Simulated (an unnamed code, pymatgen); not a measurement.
## Diffraction from Fe₂RuSe₄ with Mg in place of Fe

Space group C2/m (no. 12), a = 11.7735 Å, b = 3.5464 Å, c = 6.0067 Å, β = 117.78°.

```
site  atom       x  y       z
  2a    Ru       0  0       0
  4i    Se  0.1169  0  0.4642
  4i    Se  0.3566  0  0.0157
  4i    Fe  0.2596  0  0.2918
```

The structure is made up (other elements in a known structure type) and was relaxed with DFT (PBEsol) in that symmetry; it need not be stable.

Calculated pattern (pymatgen): kinematic powder X-ray diffraction, neutral independent atoms without anomalous dispersion, Lorentz-polarisation factor of an unpolarised beam without monochromator, no thermal factor.

Radiation: Cu Kα1 X-rays, λ = 1.54056 Å; lines of intensity 1 or more. Sites are counted in the order of the table. The series: Mg in place of Fe, at the fixed cell. At x = 0.5 the mixed sites hold 0.5 Fe, 0.5 Mg (multiplicity 4), and the other members scale with x.

Line positions don't change along the series; relative intensities do.

```
2θ (°)     hkl  x = 0    0.3    0.5
 16.67     001   22.8   26.3   26.1
 17.01     200    5.0    1.0     <1
 17.41  2 0 -1   28.3   26.8   23.3
 26.53     110   34.7   35.8   33.0
 29.04     201    5.9    4.8    3.8
 29.23  1 1 -1    3.6    1.0     <1
 29.76  2 0 -2    8.2    5.3    3.3
 30.35  4 0 -1   14.3   14.6   13.3
 33.62     111   93.1   80.7   65.9
 33.70     002   62.1   70.2   68.7
 34.40  3 1 -1   85.1  100.0  100.0
 34.41     400    4.2    6.5    7.6
 35.23  4 0 -2   51.6   45.5   37.5
 36.17     310   34.6   33.5   29.6
 39.95  1 1 -2    1.2    1.9    2.2
 40.62  3 1 -2   20.1   18.6   15.9
 44.91     202   22.9   20.6   17.3
 45.15     311  100.0   92.5   79.1
 46.36  5 1 -1   69.0   62.2   52.3
 46.63     112   21.6   19.5   16.4
 46.63  4 0 -3    9.8    8.9    7.5
 46.83  6 0 -1   12.8   13.1   12.1
 47.31  6 0 -2   34.6   31.4   26.5
 51.49     020   58.2   54.7   47.3
 51.55     003    9.1    8.1    6.7
 52.49  3 1 -3   98.8   93.7   81.7
 52.68     600     <1     <1    1.1
 54.00  6 0 -3    3.0    3.4    3.4
 54.51     021    2.0    2.3    2.3
 54.77  2 2 -1    2.6    2.4    2.1
 54.80  1 1 -3    1.5     <1     <1
```

Among lines that reach an intensity of 2 and stay in both lists, at x = 0.5 400 rises most in proportion (4.2 to 7.6) and 2 0 -2 falls most (8.2 to 3.3). Each list is scaled to its own strongest line, so a change of that line moves all others; ratios of lines are what counts.

The contrast between Fe and Mg is 14 electrons for X-rays and 4.07 fm for neutrons (9.45 and 5.375 fm).

**Question.** A further sample has I(400) = 7.06 and I(2 0 -2) = 4.24. What is x?

The ratio I(400)/I(2 0 -2) runs 0.507 at 0, 1.230 at 0.3, 2.272 at 0.5. The sample's 1.665 interpolates to 0.399 on a logarithmic scale of the ratio; the value used was 0.4.

The same ends with neutrons of λ = 2.0775 Å (no thermal factor), 2θ from 0° to 65°, the lines of either list (24 at most); a dash means not among the strongest:

| 2θ (°) | hkl | x = 0 | 0.5 |
| --- | --- | --- | --- |
| 22.54 | 001 | 0.9 | 2.2 |
| 23.01 | 200 | 26.4 | 16.5 |
| 23.55 | 2 0 -1 | 5.6 | 5.9 |
| 36.05 | 110 | 7.3 | 9.8 |
| 39.52 | 201 | 2.4 | 1.8 |
| 39.78 | 1 1 -1 | 6.0 | 1.8 |
| 40.52 | 2 0 -2 | 7.4 | 4.5 |
| 41.35 | 4 0 -1 | 3.8 | 4.9 |
| 45.91 | 111 | 100.0 | 100.0 |
| 46.02 | 002 | 16.5 | 28.4 |
| 47.00 | 3 1 -1 | 17.4 | 35.0 |
| 47.02 | 400 | 0.8 | 3.3 |
| 48.17 | 4 0 -2 | 54.9 | 55.9 |
| 49.50 | 310 | 16.3 | 18.6 |
| 54.86 | 1 1 -2 | 0.4 | 0.1 |
| 55.82 | 3 1 -2 | 12.3 | 12.7 |
| 62.00 | 202 | 21.4 | 21.4 |
| 62.36 | 311 | 92.3 | 97.4 |
| 62.61 | 401 | 0.1 | 0.0 |
| 63.20 | 2 0 -3 | 0.4 | 0.1 |
| 64.12 | 5 1 -1 | 70.2 | 70.9 |
| 64.52 | 112 | 19.2 | 19.2 |
| 64.52 | 4 0 -3 | 8.6 | 8.5 |
| 64.81 | 6 0 -1 | 7.1 | 9.3 |

Wall times in the study that this comes from, which may hold more runs than are used here (Fe2RuSe4), all on 4 threads of AMD EPYC 9B45 (Zen 5), shared host:

| program | run | level | atoms | k-mesh | cutoff | runs | wall time |
| --- | --- | --- | --- | --- | --- | --- | --- |
| pymatgen | X-ray powder pattern | – | – | – | – | 4 | 0.74 to 0.81 s each |
| pymatgen | neutron powder pattern | – | – | – | – | 1 | 0.81 s |
| unnamed code | cell relaxation | PBEsol, spin-polarised | 7 | 8×8×5 | 420 eV | 1 | 3.1 min |

[Logs are printed without paths, hosts, clocks, repeated set-up lines and the standing remarks that a program may print on its own settings, such as how far it seeks lower states.]

[A formula made up here can match a known compound.]
